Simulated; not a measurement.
# Quasiparticle gap of OsClF (1T monolayer (Janus))

Aim: the quasiparticle gap of OsClF (1T monolayer (Janus)), starting from PBEsol.

Calculated with an electronic-structure code; PBEsol, then G0W0 on it, plane waves, PAW.

This is a report of a sequence of runs, with most program output left out.

In doubt: masses and optical values from hybrid runs of this build are listed as unsure (in some of the runs), which bears on the screening that GW takes from such a start.

## (1) The structure

The cell holds 3 atoms: 1 Os, 1 F and 1 Cl. Its edges and angles: a = 3.209 Å, b = 3.209 Å, c = 32.400 Å, α = 90.0°, β = 90.0°, γ = 120.0°. Vacuum lies along c.

Coordinates:

```cif
data_structure
_symmetry_space_group_name_H-M 'P 1'
_symmetry_Int_Tables_number 1
_cell_length_a 3.2085
_cell_length_b 3.2085
_cell_length_c 32.4000
_cell_angle_alpha 90.000
_cell_angle_beta 90.000
_cell_angle_gamma 120.000
_cell_volume 288.86
loop_
_atom_site_label
_atom_site_type_symbol
_atom_site_fract_x
_atom_site_fract_y
_atom_site_fract_z
_atom_site_occupancy
Os1 Os 0.00000 0.00000 0.50000 1
F2 F 0.33333 0.66667 0.54024 1
Cl3 Cl 0.66667 0.33333 0.45976 1
```

The start is a generated structure, not a measured one. In the band run's own cell and settings the largest force is 0.25 eV/Å. Spin-orbit coupling is left out unless a step names it. The default PAW set here is soft_2. Its files were made with PBE. The Coulomb interaction is cut off across the vacuum.

## (2) Relaxing the structure

The structure is relaxed first.

This step: DFT, PBEsol, plane waves, PAW.

The input, input.yaml:

```yaml
crystal:
  lattice:
    - [3.20851698, 0.0, 0.0]
    - [-1.60425849, 2.7786572132, 0.0]
    - [0.0, 0.0, 32.4]
  atoms:
    - { symbol: Os, position: [0.0, 0.0, 0.5] }
    - { symbol: F, position: [0.3333333333, 0.6666666667, 0.5402389649] }
    - { symbol: Cl, position: [0.6666666667, 0.3333333333, 0.4597610351] }
  periodic: [true, true, false]
kpoints:
  mp_grid: { grid: [9, 9, 1] }
hamiltonian:
  xc: pbesol
scf:
  occupations: { method: fermi_dirac, width: 0.02 }
relax:
  f_tol: 0.01
  max_steps: 100
  cell: {}
```

Command:

```
dft run input.yaml --threads 8 --pin off --max-ram 13824MiB --backend cpu --events-out ev --progress --plain --runs-dir out
```

Run time: 16 s. Hardware: 8 threads of Arm Neoverse N1, shared host; peak memory 0.69 GiB; 1.8 min of CPU time.

Relaxation path:

```
step  energy less that of the first step (eV)  largest force component (eV/Å)  volume (Å³)
   1                                   0.0000                          2.1889       288.86
   2                                  -0.4641                          0.3798       316.98
   3                                  -0.4948                          0.4683       327.00
   4                                  -0.4990                          0.0414       327.83
   5                                  -0.4991                          0.0037       328.17
  6*                                  -0.5276                          0.0066       328.17
   7                                  -0.5285                          0.0091       331.09
   8                                  -0.5284                          0.0005       331.40
  9*                                  -0.5294                          0.0005       331.40
```

Relaxation steps marked * repeat the geometry before them on a plane-wave basis chosen anew for their cell, so energy and pressure can jump there.

Forces are held to the 6 operations that the run works with; a distortion that breaks them can't arise in this run.

```
cell as run  before  after  change
      a (Å)   3.209  3.437  +7.1 %
      b (Å)   3.209  3.437  +7.1 %
```

The atoms that moved most (Å, along periodic axes as changes of fractional coordinates times the final cell, across vacuum about the mean position):

```
atom     dx     dy      dz  length
 Cl3  0.000  0.000   0.256   0.256
  F2  0.000  0.000  -0.252   0.252
```

Final coordinates:

```xyz
3
Lattice="3.4367 0.0000 0.0000 -1.7183 2.9762 0.0000 0.0000 0.0000 32.4000" Properties=species:S:1:pos:R:3
Os    0.0000    0.0000   16.1961
F     0.0000    1.9842   17.2521
Cl    1.7183    0.9921   15.1518
```

## (3) The PBEsol band structure

Levels along a band path and on the mesh show where this functional puts the band edges.

The cell differs from the one that the last finished run ended in (c 32.400 → 27.400 Å).

The input, input.yaml:

```yaml
crystal:
  lattice:
    - [3.436665523, 0.0, 0.0]
    - [-1.7183327615, 2.9762396473, 0.0]
    - [0.0, 0.0, 27.4]
  atoms:
    - { symbol: Os, position: [0.0, 0.0, 0.4997844686] }
    - { symbol: F, position: [0.3333333333, 0.6666666667, 0.5383268883] }
    - { symbol: Cl, position: [0.6666666667, 0.3333333333, 0.4616731117] }
  periodic: [true, true, false]
kpoints:
  mp_grid: { grid: [6, 6, 1] }
  band_path:
    path:
      - [0, 0, 0]
      - [0.5, 0, 0]
      - [0.3333333333333, 0.3333333333333, 0]
      - [0, 0, 0]
    npoints: 10
hamiltonian:
  xc: pbesol
scf:
  occupations: { method: fermi_dirac, width: 0.02 }
  n_extra_bands: 5
output:
  eigenvalues: true
  forces: true
  stress: true
  write_density: true
  write_potential: true
  elf: true
  volumetric_format: npy
```

The job ended after 3.7 s (8 threads; peak memory 0.61 GiB; 22 s of CPU time).

This step gave:

| Item | Value |
| --- | --- |
| filled bands | 15 |
| gap | 1.373 eV |
| valence top at | k = (0.150, 0.000, 0.000) |
| conduction bottom at | k = (0.233, 0.233, 0.000) |
| least direct gap | 1.742 eV |
| cell height | 27.40 Å |
| thickness between outer atoms | 2.100 Å |
| ionisation potential (top face) | 5.525 eV |
| electron affinity (top face) | 4.153 eV |

Over mesh and path the gap is 1.373 eV, from k = (0.150, 0.000, 0.000) to k = (0.233, 0.233, 0.000). The least direct gap found is 1.742 eV, at k = (0.200, 0.200, 0.000). On the 6×6×1 mesh alone the same run gives 1.424 eV, so that mesh misses an edge of PBEsol: 1.424 − 1.373 = +0.051 eV. The program's warnings for this run: xc potential rough in thin density.

The electronic bands at the labelled points (eV, zero at the top of the highest nominally filled band):

```
  point  band 12  band 13  band 14  band 15  band 16  band 17  band 18  band 19
      Γ    -5.01    -1.46    -1.46    -0.07     2.58     2.58     2.72     4.09
halfway    -4.81    -1.37    -0.79    -0.15     1.63     2.39     4.26     5.07
      M    -5.24    -1.25    -0.50    -0.38     1.42     2.37     4.88     6.16
halfway    -5.35    -1.07    -0.60    -0.44     1.50     2.35     5.31     6.84
      K    -5.70    -1.00    -0.80    -0.35     1.63     2.38     5.91     7.09
halfway    -4.81    -1.14    -0.80    -0.23     1.53     2.20     4.77     5.31
      Γ    -5.01    -1.46    -1.46    -0.07     2.58     2.58     2.72     4.09
```

ELF in the ca plane at fractional y = 0.000, with atoms of Os within 0.2 Å of it. It is the smooth field of the valence electrons, not physical close to the nuclei.

Values, 5 rows by 16 columns, each cell a mean:
```
0.00 0.00 0.00 0.00 0.00 0.09 0.38 0.59 0.42 0.10 0.00 0.00 0.00 0.00 0.00 0.00
0.00 0.00 0.00 0.00 0.02 0.20 0.44 0.28 0.14 0.07 0.00 0.00 0.00 0.00 0.00 0.00
0.00 0.00 0.00 0.00 0.04 0.36 0.59 0.21 0.23 0.14 0.01 0.00 0.00 0.00 0.00 0.00
0.00 0.00 0.00 0.00 0.01 0.14 0.36 0.37 0.16 0.05 0.00 0.00 0.00 0.00 0.00 0.00
0.00 0.00 0.00 0.00 0.00 0.10 0.46 0.58 0.54 0.14 0.00 0.00 0.00 0.00 0.00 0.00
```
Columns run along c (16.0 Å, from fractional 0.23 to 0.81 of the cell), rows up along a (3.4 Å). Atoms in or near the plane, at fractional coordinates: Os at (0.50, 0.00).

Electrostatic potential energy in the ca plane at fractional y = 0.000, with atoms of Os within 0.2 Å of it. With pseudopotentials it is smooth inside the atoms' cores, unlike the true potential.

Ten even steps from '0' (-41 eV) to '9' (1 eV), each cell a mean:
```
99999999999999999830000589999999999999999999
99999999999999999862003789999999999999999999
99999999999999999877667899999999999999999999
99999999999999998778888999999999999999999999
99999999999999998778889999999999999999999999
99999999999999998877778899999999999999999999
99999999999999999875225899999999999999999999
99999999999999999850001689999999999999999999
99999999999999999830000489999999999999999999
```
Columns run along c (16.0 Å, from fractional 0.23 to 0.81 of the cell; values clipped at the 3rd and 97th percentile), rows up along a (3.4 Å). Atoms in or near the plane, at fractional coordinates: Os at (0.50, 0.00).

## (4) One-shot GW

G0W0 replaces the xc potential by a self-energy built once from the orbitals of the start. Levels are corrected in the window of bands that the input names, at points of the mesh.

This step: G0W0 on PBEsol, plane waves, PAW.

input.yaml, the sections that differ from step 3:

```yaml
kpoints:
  mp_grid: { grid: [6, 6, 1] }
scf:
  occupations: { method: fixed }
  convergence: { dr2_threshold: 1.0e-10 }
gw:
  n_empty_bands: 372
  ecut_chi: 70.0
  qp_bands: [v2, c2]
  qp_kpoints: band_edges
  screening: { model: contour_deformation }
# crystal, hamiltonian: as in step 3
# output: removed
```

It took 2.4 min on 8 threads; peak memory 4.9 GiB.

This step gave:

* bands summed: 387
* plane waves in the screening matrix: 391
* q-points in the mesh: 36
* G0W0 gap over the corrected points: 2.551 eV
* k of the valence top: 0, 0.1667, 0
* k of the conduction bottom: 0, -0.5, 0
* starting gap on the mesh: 1.424 eV
* Z at the valence top: 0.6602
* Z at the conduction bottom: 0.6746
* least direct G0W0 gap over the corrected points: 2.800 eV

Over all 7 irreducible mesh points the G0W0 gap is 2.551 eV, from k = (0.000, 0.167, 0.000) to k = (0.000, -0.500, 0.000). The PBEsol gap of this run on the mesh is 1.424 eV. The two states that bound the G0W0 gap lie that far apart at the start, so the correction of the gap is 2.551 − 1.424 = +1.127 eV. The program marks 1 of the 28 corrected levels as in doubt (Z under floor), neither edge state among them.

Labels follow the order of the start: v1 is the top filled band, c1 the lowest empty one; levels that stay degenerate share a row, the window can cut a multiplet, doubted levels are not marked in this list, bands outside the window were not corrected, and the list may be a part of the corrected levels. Levels before and after the correction, in eV, zero at the valence-band top of each column:

```
           conduction bottom  valence top
Kohn-Sham               1.42         0.00
     G0W0               2.55         0.00
```

```
                    level  occupation  energy (eV)
Kohn-Sham  (0 0.167 0) v2           2       -1.082
Kohn-Sham  (0 0.167 0) v1           2        0.000
Kohn-Sham  (0 0.167 0) c1           0        1.871
Kohn-Sham  (0 0.167 0) c2           0        2.472
Kohn-Sham   (0 -0.5 0) v2           2       -0.490
Kohn-Sham   (0 -0.5 0) v1           2       -0.376
Kohn-Sham   (0 -0.5 0) c1           0        1.424
Kohn-Sham   (0 -0.5 0) c2           0        2.378
     G0W0  (0 0.167 0) v2           2       -0.988
     G0W0  (0 0.167 0) v1           2        0.000
     G0W0  (0 0.167 0) c1           0        2.921
     G0W0  (0 0.167 0) c2           0        3.584
     G0W0   (0 -0.5 0) v2           2       -0.405
     G0W0   (0 -0.5 0) v1           2       -0.279
     G0W0   (0 -0.5 0) c1           0        2.551
     G0W0   (0 -0.5 0) c2           0        3.481
```

The parts of the quasiparticle energy for the two states that bound the G0W0 gap, in eV on the run's own scale (QP = start + Σx + Σc − Vxc, with Σc at the quasiparticle energy):

```
             edge                       k  band   start       Σx      Σc      Vxc      Z      QP
      valence top   (0.000, 0.167, 0.000)    15  −4.882  −25.199   3.154  −21.835  0.660  −5.093
conduction bottom  (0.000, -0.500, 0.000)    16  −3.459  −18.147  −4.298  −23.361  0.675  −2.542
```

## (5) Spin-orbit coupling in PBEsol

This run has two-component orbitals with spin-orbit coupling.

This step: DFT, PBEsol with spin-orbit coupling, plane waves, PAW.

input.yaml, the sections that differ from step 4:

```yaml
kpoints:
  mp_grid: { grid: [9, 9, 1] }
  band_path:
    path:
      - [0, 0, 0]
      - [0.5, 0, 0]
      - [0.3333333333333, 0.3333333333333, 0]
      - [0, 0, 0]
    npoints: 10
scf:
  occupations: { method: fixed }
  n_extra_bands: 10
magnetization:
  noncollinear: true
  spin_orbit: true
output:
  eigenvalues: true
  forces: true
  stress: true
# crystal, hamiltonian: as in step 4
# gw: removed
```

It took 22 s on 8 threads; peak memory 1.7 GiB; 2.8 min of CPU time.

This step gave:

```
filled bands                    : 30
gap                             : 1.133 eV
valence top at                  : k = (0.100, 0.100, 0.000)
conduction bottom at            : k = (0.200, 0.200, 0.000)
least direct gap                : 1.342 eV
cell height                     : 27.40 Å
thickness between outer atoms   : 2.100 Å
ionisation potential (top face) : 5.343 eV
electron affinity (top face)    : 4.210 eV
```

Over mesh and path the gap is 1.133 eV, from k = (0.100, 0.100, 0.000) to k = (0.200, 0.200, 0.000). The least direct gap found is 1.342 eV, at k = (0.167, 0.167, 0.000). On the 9×9×1 mesh alone the same run gives 1.149 eV, so that mesh misses an edge of PBEsol+SOC: 1.149 − 1.133 = +0.016 eV. PBEsol+SOC against PBEsol: 1.133 − 1.373 = −0.240 eV. The runs also differ in mesh (6×6×1 and 9×9×1), and the valence top and conduction bottom lie at other k points, so how much of this comes from spin-orbit coupling alone is not known.

## (6) The runs together

Each gap is the least one over the points named; times are wall times on shared hosts, not benchmarks. A G0W0 time includes the run's own self-consistent start. Rows marked * are further runs, not shown as steps, whose inputs differ from the G0W0 step on the same start in the columns given; solver thresholds can differ too. Rows marked ? have an edge level that the program doubts.

```
        level   mesh       files, cutoff  bands summed, screening                          points  gap (eV)            valence top       conduction bottom  least direct gap (eV)     time
       PBEsol  6×6×1  soft_2 PAW, 420 eV                        -                   mesh and path     1.373  (0.150, 0.000, 0.000)   (0.233, 0.233, 0.000)                  1.742    3.7 s
   PBEsol+SOC  9×9×1  soft_2 PAW, 420 eV                        -                   mesh and path     1.133  (0.100, 0.100, 0.000)   (0.200, 0.200, 0.000)                  1.342     22 s
G0W0@PBEsol*?  6×6×1  soft_2 PAW, 420 eV                76, 21 eV   all 7 irreducible mesh points     2.633  (0.000, 0.167, 0.000)  (0.000, -0.500, 0.000)                  2.786     13 s
 G0W0@PBEsol*  6×6×1  soft_2 PAW, 420 eV               188, 42 eV   all 7 irreducible mesh points     2.525  (0.000, 0.167, 0.000)  (0.000, -0.500, 0.000)                  2.753     36 s
  G0W0@PBEsol  6×6×1  soft_2 PAW, 420 eV               387, 70 eV   all 7 irreducible mesh points     2.551  (0.000, 0.167, 0.000)  (0.000, -0.500, 0.000)                  2.800  2.4 min
 G0W0@PBEsol*  6×6×1  soft_2 PAW, 420 eV              699, 105 eV   all 7 irreducible mesh points     2.569  (0.000, 0.167, 0.000)   (0.167, 0.333, 0.000)                  2.818  9.3 min
 G0W0@PBEsol*  9×9×1  soft_2 PAW, 420 eV               188, 42 eV  all 12 irreducible mesh points     2.504  (0.000, 0.111, 0.000)   (0.222, 0.222, 0.000)                  2.754  2.2 min
 G0W0@PBEsol*  3×3×1  soft_2 PAW, 420 eV               188, 42 eV   all 3 irreducible mesh points     2.976                      Γ   (0.000, 0.333, 0.000)                  3.222     11 s
```

## (7) Outcome

- PBEsol gap over mesh and path: 1.373 eV, from k = (0.150, 0.000, 0.000) to k = (0.233, 0.233, 0.000)
- G0W0@PBEsol gap over all 7 irreducible mesh points: 2.551 eV, from k = (0.000, 0.167, 0.000) to k = (0.000, -0.500, 0.000)
- PBEsol+SOC gap over mesh and path: 1.133 eV
- GW settings: 6×6×1 mesh, 372 empty bands, screening to 70 eV
- known limits: finite bands, screening cutoff and k mesh; no spin-orbit coupling in G0W0; no spin polarisation; screening cutoff under 40 eV in some runs; crude mesh

In words: Over all 7 irreducible mesh points the G0W0 gap is 2.551 eV, from k = (0.000, 0.167, 0.000) to k = (0.000, -0.500, 0.000). The PBEsol gap of this run on the mesh is 1.424 eV. The two states that bound the G0W0 gap lie that far apart at the start, so the correction of the gap is 2.551 − 1.424 = +1.127 eV. The valence state moves by −5.093 − (−4.882) = −0.211 eV and the conduction state by −2.542 − (−3.459) = +0.917 eV, on the run's own scale; how far single levels stand from their limit in bands is not shown. Over mesh and path, PBEsol puts the valence top at k = (0.150, 0.000, 0.000) and conduction bottom at k = (0.233, 0.233, 0.000), where no G0W0 correction was computed. The G0W0 gap over the whole zone is therefore not known from this run; at its settings it can only be equal to or under the 2.551 eV found, and no correction is carried over from another point. For the start itself the gap is 1.373 eV over mesh and path and 1.424 eV on the mesh of the G0W0 run. From 76 bands and 21 eV to 699 bands and 105 eV the gap moves by 2.569 − 2.633 = −0.064 eV (rung by rung 2.633, 2.525, 2.551, 2.569 eV); bands and screening cutoff rise together, so their parts are not told apart. The states that bound the gap change along the series, so no limit is drawn and it is not known. With the 9×9×1 mesh in place of the 6×6×1 mesh and all else as in the G0W0@PBEsol row with 188 bands, the gap differs by 2.504 − 2.525 = −0.021 eV, and that of the start by 1.372 − 1.424 = −0.052 eV; an edge lies at another k point, so this need not be the shift of one pair of states. With the 3×3×1 mesh in place of the 6×6×1 mesh and all else as in the G0W0@PBEsol row with 188 bands, the gap differs by 2.976 − 2.525 = +0.451 eV, and that of the start by 1.616 − 1.424 = +0.192 eV; an edge lies at another k point, so this need not be the shift of one pair of states. G0W0 on other starts in this series, not shown as steps and not all at these settings: 4.130 eV on HSE06 (6×6×1, soft_2 PAW, 188 bands, 42 eV). PBEsol+SOC against PBEsol: 1.133 − 1.373 = −0.240 eV. The runs also differ in mesh (6×6×1 and 9×9×1), and the valence top and conduction bottom lie at other k points, so how much of this comes from spin-orbit coupling alone is not known. What spin-orbit coupling does to the G0W0 levels was not computed, so no sum with the G0W0 gap is formed. For the G0W0 step: the program marks 1 of the 28 corrected levels as in doubt (Z under floor), neither edge state among them. The G0W0 runs are scalar-relativistic. The runs have no spin polarisation, and the cell holds Os; whether a magnetic state lies lower is not shown here. Where d states form a band edge, one-shot GW is known to depend on its start; the orbital character of the edges was not analysed here. G0W0 is shown with one set of atomic data (soft_2 PAW), so the error from the files is not known here. A screening cutoff under 40 eV is crude: G0W0@PBEsol with 76 bands at 21 eV. The 3×3×1 mesh is crude for this cell: the images of its supercell lie only 10 Å apart.

[Paths, hosts, dates, memory and timing lines, banners, echoed tables and standing remarks are left out of the program output.]

[Logs are printed without paths, hosts, clocks, repeated set-up lines and the standing remarks that a program may print on its own settings, such as how far it seeks lower states.]

[Runs of the session that timed out or met a known fault of the program may be left out.]

[Cells called generated may have been cut or substituted from an entry of the Crystallography Open Database or the Materials Project.]

[Hosts, paths, dates, database ids (printed as entryN), source tags and the programs' standing remarks are cut or masked in the printed files.]
